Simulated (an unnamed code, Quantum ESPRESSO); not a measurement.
# Quantum ESPRESSO and the unnamed code on the carriers of Sr2SeS (invented, CuAu-ordered zincblende type), part 4 of 5

Wanted: the same band-edge quantities of Sr2SeS (invented, CuAu-ordered zincblende type) from two programs at one cell.

Quantum ESPRESSO 7.5 and the unnamed code; DFT LDA, scalar-relativistic, plane waves, GBRV ultrasoft pseudopotentials (the session's first sound run).

So far. Step 4 (Effective masses, Quantum ESPRESSO): The refined gap is 2.596 eV, within a few meV of the value on the ground-state mesh. Step 6 (Deformation potentials, Quantum ESPRESSO): One per cent more volume, by uniform scaling, moves the gap of 2.60 eV by -19 meV.

## 7. Zone-centre phonons and dielectric response, Quantum ESPRESSO

Polar scattering is set by the two dielectric constants and the longitudinal optical modes, which linear response at the zone centre gives.

This step: DFT LDA, scalar-relativistic, plane waves, GBRV ultrasoft pseudopotentials (Quantum ESPRESSO 7.5).

ph.in

```
phonons
 &inputph
    prefix='x',
    outdir='./tmp',
    fildyn='g.dyn',
    tr2_ph=1.0d-16,
    epsil=.true.,
 /
0.000000000 0.000000000 0.000000000
```

scf.in

```
 &control
    calculation='scf',
    prefix='x',
    outdir='./tmp',
    pseudo_dir='./pseudo',
    tprnfor=.true.,
    tstress=.true.,
 /
 &system
    ibrav=0,
    nat=4,
    ntyp=3,
    ecutwfc=40.0,
    ecutrho=240.0,
    occupations='fixed',
    nbnd=18,
 /
 &electrons
    conv_thr=1.0d-12,
    mixing_beta=0.7,
    electron_maxstep=100,
 /
ATOMIC_SPECIES
 S      32.0600  S.upf
 Se     78.9710  Se.upf
 Sr     87.6200  Sr.upf
CELL_PARAMETERS angstrom
     4.695997704    0.000000000    0.000000000
     0.000000000    4.695997704    0.000000000
     0.000000000    0.000000000    6.643879119
ATOMIC_POSITIONS crystal
 S      0.000000000   0.000000000   0.000000000
 Se     0.500000000   0.500000000   0.500000000
 Sr     0.000000000   0.500000000   0.237916305
 Sr     0.500000000   0.000000000   0.762083695
K_POINTS automatic
 6 6 4 0 0 0
```

Run with:

```bash
> OMP_NUM_THREADS=1 mpirun -n 4 ph.x -nk 4 -in ph.in > ph.out
```

Log:

```text
[banner, memory and clock lines left out]
Program PHONON v.7.5

     ./tmp/x.save/

     IMPORTANT: XC functional enforced from input :
     Exchange-correlation= PZ
                           (   1   1   0   0   0   0   0)
     Any further DFT definition will be discarded
     Please, verify this is what you really want

     G-vector sticks info

     Check: negative core charge=   -0.000003

     negative rho (up, down):  1.322E-01 0.000E+00
     Reading collected, re-writing distributed wavefunctions in ./tmp/

     Number and degeneracy of irreps per q-point
       N         xq(1)         xq(2)         xq(3)   N irreps
       1   0.000000000   0.000000000   0.000000000       8
        1   1   1   1   2   2   2   2

     Calculation of q =    0.0000000   0.0000000   0.0000000

     phonons

     bravais-lattice index     =            0
     lattice parameter (alat)  =       8.8741  a.u.
     unit-cell volume          =     988.7217 (a.u.)^3
     number of atoms/cell      =            4
     number of atomic types    =            3
     kinetic-energy cut-off    =      40.0000  Ry
     charge density cut-off    =     240.0000  Ry
     convergence threshold     =      1.0E-16
     beta                      =       0.7000
     number of iterations used =            4
     Exchange-correlation= PZ
                           (   1   1   0   0   0   0   0)

     celldm(1)=    8.87415  celldm(2)=    0.00000  celldm(3)=    0.00000
     celldm(4)=    0.00000  celldm(5)=    0.00000  celldm(6)=    0.00000

     crystal axes: (cart. coord. in units of alat)
               a(1) = (  1.0000  0.0000  0.0000 )
               a(2) = (  0.0000  1.0000  0.0000 )
               a(3) = (  0.0000  0.0000  1.4148 )

     reciprocal axes: (cart. coord. in units 2 pi/alat)
               b(1) = (  1.0000  0.0000  0.0000 )
               b(2) = (  0.0000  1.0000  0.0000 )
               b(3) = (  0.0000  0.0000  0.7068 )

     Atoms inside the unit cell:

     Cartesian axes

     site n.  atom      mass           positions (alat units)
        1  S      32.0600   tau(    1) = (    0.00000    0.00000    0.00000  )
        2  Se     78.9710   tau(    2) = (    0.50000    0.50000    0.70740  )
        3  Sr     87.6200   tau(    3) = (    0.00000    0.50000    0.33660  )
        4  Sr     87.6200   tau(    4) = (    0.50000    0.00000    1.07819  )

     Computing dynamical matrix for
                    q = (   0.0000000   0.0000000   0.0000000 )

      9 Sym.Ops. (with q -> -q+G )

     G cutoff =  478.7458  (  61997 G-vectors)     FFT grid: ( 45, 45, 64)
     G cutoff =  319.1639  (  33807 G-vectors)  smooth grid: ( 36, 36, 54)
     number of k points=    30
                       cart. coord. in units 2pi/alat
        k(    1) = (   0.0000000   0.0000000   0.0000000), wk =   0.0138889
        k(    2) = (   0.0000000   0.0000000   0.1767039), wk =   0.0277778
        k(    3) = (   0.0000000   0.0000000  -0.3534078), wk =   0.0138889
        k(    4) = (   0.0000000   0.1666667   0.0000000), wk =   0.0555556
        k(    5) = (   0.0000000   0.1666667   0.1767039), wk =   0.1111111
        k(    6) = (   0.0000000   0.1666667  -0.3534078), wk =   0.0555556
        k(    7) = (   0.0000000   0.3333333   0.0000000), wk =   0.0555556
        k(    8) = (   0.0000000   0.3333333   0.1767039), wk =   0.1111111
        k(    9) = (   0.0000000   0.3333333  -0.3534078), wk =   0.0555556
        k(   10) = (   0.0000000  -0.5000000   0.0000000), wk =   0.0277778
        k(   11) = (   0.0000000  -0.5000000   0.1767039), wk =   0.0555556
        k(   12) = (   0.0000000  -0.5000000  -0.3534078), wk =   0.0277778
        k(   13) = (   0.1666667   0.1666667   0.0000000), wk =   0.0555556
        k(   14) = (   0.1666667   0.1666667   0.1767039), wk =   0.1111111
        k(   15) = (   0.1666667   0.1666667  -0.3534078), wk =   0.0555556
        k(   16) = (   0.1666667   0.3333333   0.0000000), wk =   0.1111111
[...]
k(   23) = (   0.3333333   0.3333333   0.1767039), wk =   0.1111111
        k(   24) = (   0.3333333   0.3333333  -0.3534078), wk =   0.0555556
        k(   25) = (   0.3333333  -0.5000000   0.0000000), wk =   0.0555556
        k(   26) = (   0.3333333  -0.5000000   0.1767039), wk =   0.1111111
        k(   27) = (   0.3333333  -0.5000000  -0.3534078), wk =   0.0555556
        k(   28) = (  -0.5000000  -0.5000000   0.0000000), wk =   0.0138889
        k(   29) = (  -0.5000000  -0.5000000   0.1767039), wk =   0.0277778
        k(   30) = (  -0.5000000  -0.5000000  -0.3534078), wk =   0.0138889

     PseudoPot. # 1 for S  read from file:
     ./pseudo/S.upf
     Pseudo is Ultrasoft + core correction, Zval =  6.0
     Using radial grid of  907 points,  6 beta functions with:
                l(1) =   0
                l(2) =   0
                l(3) =   1
                l(4) =   1
                l(5) =   2
                l(6) =   2
     Q(r) pseudized with  8 coefficients,  rinner =    1.300   1.300   1.300
                                                       1.300   1.300

     PseudoPot. # 2 for Se read from file:
     ./pseudo/Se.upf
     Pseudo is Ultrasoft + core correction, Zval =  6.0
     Using radial grid of  877 points,  6 beta functions with:
                l(1) =   0
                l(2) =   0
                l(3) =   1
                l(4) =   1
                l(5) =   2
                l(6) =   2
     Q(r) pseudized with  8 coefficients,  rinner =    1.300   1.300   1.300
                                                       1.300   1.300

     PseudoPot. # 3 for Sr read from file:
     ./pseudo/Sr.upf
     Pseudo is Ultrasoft + core correction, Zval = 10.0
     Using radial grid of  883 points,  6 beta functions with:
                l(1) =   0
                l(2) =   0
                l(3) =   1
                l(4) =   1
                l(5) =   2
                l(6) =   2
     Q(r) pseudized with  6 coefficients,  rinner =    1.400   1.400   1.400
                                                       1.400   1.400

     Mode symmetry, D_2d (-42m) point group:

     Electric field:
     Dielectric constant
     Born effective charges as d Force / d E

     Atomic displacements:
     There are    8 irreducible representations

     Representation     1      1 modes -  To be done

     Representation     2      1 modes -  To be done

     Representation     3      1 modes -  To be done

     Representation     4      1 modes -  To be done

     Representation     5      2 modes -  To be done

     Representation     6      2 modes -  To be done

     Representation     7      2 modes -  To be done

     Representation     8      2 modes -  To be done

[...]
Ex  (        1.90036        0.00000        0.00000 )
      Ey  (       -0.00000        1.97676        0.00000 )
      Ez  (        0.00000        0.00000        1.94971 )
           atom    4  Sr    Mean Z*:        1.94227
      Ex  (        1.97676       -0.00000        0.00000 )
      Ey  (       -0.00000        1.90036        0.00000 )
      Ez  (        0.00000        0.00000        1.94971 )

          Effective charges Sum: Mean:       -0.00587
             -0.00593       -0.00000        0.00000
             -0.00000       -0.00593        0.00000
              0.00000        0.00000       -0.00576

          Effective charges (d Force / dE) in cartesian axis with asr applied:
           atom    1  S     Mean Z*:       -1.99231
      E*x (       -2.00817        0.00000        0.00000 )
      E*y (       -0.00000       -2.00817        0.00000 )
      E*z (        0.00000        0.00000       -1.96060 )
           atom    2  Se    Mean Z*:       -1.89517
      E*x (       -1.87191        0.00000        0.00000 )
      E*y (        0.00000       -1.87191        0.00000 )
      E*z (        0.00000        0.00000       -1.94170 )
           atom    3  Sr    Mean Z*:        1.94374
      E*x (        1.90184        0.00000        0.00000 )
      E*y (        0.00000        1.97824        0.00000 )
      E*z (        0.00000        0.00000        1.95115 )
           atom    4  Sr    Mean Z*:        1.94374
      E*x (        1.97824       -0.00000        0.00000 )
      E*y (        0.00000        1.90184        0.00000 )
      E*z (        0.00000        0.00000        1.95115 )

     Representation #   1 mode #   1

     Self-consistent Calculation

      thresh= 1.000E-02 alpha_mix =  0.700 |ddv_scf|^2 =  7.070E-06

      thresh= 2.659E-04 alpha_mix =  0.700 |ddv_scf|^2 =  4.910E-06

      thresh= 2.216E-04 alpha_mix =  0.700 |ddv_scf|^2 =  7.982E-08

      thresh= 2.825E-05 alpha_mix =  0.700 |ddv_scf|^2 =  4.054E-10

      thresh= 2.013E-06 alpha_mix =  0.700 |ddv_scf|^2 =  1.522E-10

      thresh= 1.234E-06 alpha_mix =  0.700 |ddv_scf|^2 =  1.062E-11

[...]
End of self-consistent calculation

     Convergence has been achieved

     Representation #   2 mode #   2

     Self-consistent Calculation

[...]
End of self-consistent calculation

     Convergence has been achieved

     Representation #   3 mode #   3

     Self-consistent Calculation

[...]
End of self-consistent calculation

     Convergence has been achieved

     Representation #   4 mode #   4

     Self-consistent Calculation

[...]
End of self-consistent calculation

     Convergence has been achieved

     Representation #   5 modes #   5   6

     Self-consistent Calculation

[...]
End of self-consistent calculation

     Convergence has been achieved

     Representation #   6 modes #   7   8

     Self-consistent Calculation

[...]
End of self-consistent calculation

     Convergence has been achieved

     Representation #   7 modes #   9  10

     Self-consistent Calculation

[...]
End of self-consistent calculation

     Convergence has been achieved

     Representation #   8 modes #  11  12

     Self-consistent Calculation

      thresh= 1.000E-02 alpha_mix =  0.700 |ddv_scf|^2 =  1.758E-07

      thresh= 4.193E-05 alpha_mix =  0.700 |ddv_scf|^2 =  6.299E-08

      thresh= 2.510E-05 alpha_mix =  0.700 |ddv_scf|^2 =  2.698E-10

      thresh= 1.642E-06 alpha_mix =  0.700 |ddv_scf|^2 =  2.074E-11

      thresh= 4.554E-07 alpha_mix =  0.700 |ddv_scf|^2 =  5.320E-13

      thresh= 7.294E-08 alpha_mix =  0.700 |ddv_scf|^2 =  3.259E-14

      thresh= 1.805E-08 alpha_mix =  0.700 |ddv_scf|^2 =  1.519E-15

      thresh= 3.897E-09 alpha_mix =  0.700 |ddv_scf|^2 =  7.287E-18

     End of self-consistent calculation

     Convergence has been achieved

     Number of q in the star =    1
     List of q in the star:
          1   0.000000000   0.000000000   0.000000000

          Dielectric constant in cartesian axis

          (       3.794895610      -0.000000000       0.000000000 )
          (      -0.000000000       3.794895610       0.000000000 )
          (       0.000000000       0.000000000       3.807790318 )

          Effective charges (d Force / dE) in cartesian axis without acoustic sum rule applied (asr)

           atom    1  S     Mean Z*:       -1.99378
      Ex  (       -2.00965        0.00000        0.00000 )
      Ey  (       -0.00000       -2.00965        0.00000 )
      Ez  (        0.00000        0.00000       -1.96204 )
           atom    2  Se    Mean Z*:       -1.89664
      Ex  (       -1.87339        0.00000        0.00000 )
      Ey  (        0.00000       -1.87339        0.00000 )
      Ez  (        0.00000        0.00000       -1.94314 )
           atom    3  Sr    Mean Z*:        1.94227
      Ex  (        1.90036        0.00000        0.00000 )
      Ey  (       -0.00000        1.97676        0.00000 )
      Ez  (        0.00000        0.00000        1.94971 )
           atom    4  Sr    Mean Z*:        1.94227
      Ex  (        1.97676       -0.00000        0.00000 )
      Ey  (       -0.00000        1.90036        0.00000 )
      Ez  (        0.00000        0.00000        1.94971 )

          Effective charges Sum: Mean:       -0.00587
             -0.00593       -0.00000        0.00000
             -0.00000       -0.00593        0.00000
              0.00000        0.00000       -0.00576

          Effective charges (d Force / dE) in cartesian axis with asr applied:
           atom    1  S     Mean Z*:       -1.99231
      E*x (       -2.00817        0.00000        0.00000 )
      E*y (       -0.00000       -2.00817        0.00000 )
      E*z (        0.00000        0.00000       -1.96060 )
           atom    2  Se    Mean Z*:       -1.89517
      E*x (       -1.87191        0.00000        0.00000 )
      E*y (        0.00000       -1.87191        0.00000 )
      E*z (        0.00000        0.00000       -1.94170 )
           atom    3  Sr    Mean Z*:        1.94374
      E*x (        1.90184        0.00000        0.00000 )
      E*y (        0.00000        1.97824        0.00000 )
      E*z (        0.00000        0.00000        1.95115 )
           atom    4  Sr    Mean Z*:        1.94374
      E*x (        1.97824       -0.00000        0.00000 )
      E*y (        0.00000        1.90184        0.00000 )
      E*z (        0.00000        0.00000        1.95115 )

     Diagonalizing the dynamical matrix

     q = (    0.000000000   0.000000000   0.000000000 )

 **************************************************************************
     freq (    1) =      -0.210718 [THz] =      -7.028787 [cm-1]
     freq (    2) =      -0.124638 [THz] =      -4.157477 [cm-1]
     freq (    3) =      -0.124638 [THz] =      -4.157477 [cm-1]
     freq (    4) =       1.684623 [THz] =      56.192967 [cm-1]
     freq (    5) =       1.684623 [THz] =      56.192967 [cm-1]
     freq (    6) =       4.616446 [THz] =     153.988053 [cm-1]
     freq (    7) =       4.804378 [THz] =     160.256813 [cm-1]
     freq (    8) =       4.975989 [THz] =     165.981110 [cm-1]
     freq (    9) =       4.975989 [THz] =     165.981110 [cm-1]
     freq (   10) =       6.725831 [THz] =     224.349558 [cm-1]
     freq (   11) =       6.725831 [THz] =     224.349558 [cm-1]
     freq (   12) =       6.760084 [THz] =     225.492140 [cm-1]
 **************************************************************************

     Mode symmetry, D_2d (-42m) point group:

     freq (   1-   1) =         -7.0  [cm-1]   --> B_2  X_3  W_2   I+R
     freq (   2-   3) =         -4.2  [cm-1]   --> E    X_5  W_3   I+R
     freq (   4-   5) =         56.2  [cm-1]   --> E    X_5  W_3   I+R
     freq (   6-   6) =        154.0  [cm-1]   --> A_1  X_1  W_1   R
     freq (   7-   7) =        160.3  [cm-1]   --> B_2  X_3  W_2   I+R
     freq (   8-   9) =        166.0  [cm-1]   --> E    X_5  W_3   I+R
     freq (  10-  11) =        224.3  [cm-1]   --> E    X_5  W_3   I+R
     freq (  12-  12) =        225.5  [cm-1]   --> B_2  X_3  W_2   I+R
```

ε∞:

```
3.79 0.00 0.00
0.00 3.79 0.00
0.00 0.00 3.81
```

Born charge (rows field, columns displacement), before the sum rule (e), principal values of the symmetric part by kind of site:

| atom | atoms with these values | low | middle | high | mean |
| --- | --- | --- | --- | --- | --- |
| S1 | 1 | -2.01 | -2.01 | -1.96 | -1.99 |
| Se2 | 1 | -1.94 | -1.87 | -1.87 | -1.90 |
| Sr3 | 2 | 1.90 | 1.95 | 1.98 | 1.94 |

In full for S1:

```
-2.01  0.00  0.00
 0.00 -2.01  0.00
 0.00  0.00 -1.96
```

Normalised displacements of the dynamical-matrix file; no sum rule. Modes at Γ, with each element's share of the kinetic energy (negative means imaginary):

| mode | frequency (cm⁻¹) | symmetry | S % | Se % | Sr % |
| --- | --- | --- | --- | --- | --- |
| 1 | -7.0 | B_2 X_3 W_2 I+R | 11 | 28 | 61 |
| 2 | -4.2 | E X_5 W_3 I+R | 11 | 28 | 61 |
| 3 | -4.2 | E X_5 W_3 I+R | 11 | 28 | 61 |
| 4 | 56.2 | E X_5 W_3 I+R | 15 | 23 | 62 |
| 5 | 56.2 | E X_5 W_3 I+R | 15 | 23 | 62 |
| 6 | 154.0 | A_1 X_1 W_1 R | 0 | 0 | 100 |
| 7 | 160.3 | B_2 X_3 W_2 I+R | 4 | 72 | 24 |
| 8 | 166.0 | E X_5 W_3 I+R | 0 | 49 | 51 |
| 9 | 166.0 | E X_5 W_3 I+R | 0 | 49 | 51 |
| 10 | 224.3 | E X_5 W_3 I+R | 74 | 0 | 26 |
| 11 | 224.3 | E X_5 W_3 I+R | 74 | 0 | 26 |
| 12 | 225.5 | B_2 X_3 W_2 I+R | 85 | 0 | 15 |

Displacements in mode 5 (56.2 cm⁻¹), the largest set to 1:
```
S1   0.97 -0.13  0.00
Se2 -0.77  0.10  0.00
Sr3 -0.65 -0.13  0.00
Sr4  1.00  0.09  0.00
```

Displacements in mode 12 (225.5 cm⁻¹), the largest set to 1:
```
S1   0.00  0.00 -1.00
Se2  0.00  0.00  0.01
Sr3  0.00  0.00  0.18
Sr4  0.00  0.00  0.18
```

The principal values of the ε∞ are 3.79, 3.79 and 3.81. Mean Born charge (rows field, columns displacement), before the sum rule: S1 -1.99, Se2 -1.90, Sr3 1.94 e.

(Continued in part 5 of 5.)

[Launcher and loader lines and one remark on files are left out of these logs.]

[Logs are printed without paths, hosts, clocks, repeated set-up lines and the standing remarks that a program may print on its own settings, such as how far it seeks lower states.]

[Hosts, paths, dates, database ids (printed as entryN), source tags and the programs' standing remarks are cut or masked in the printed files.]
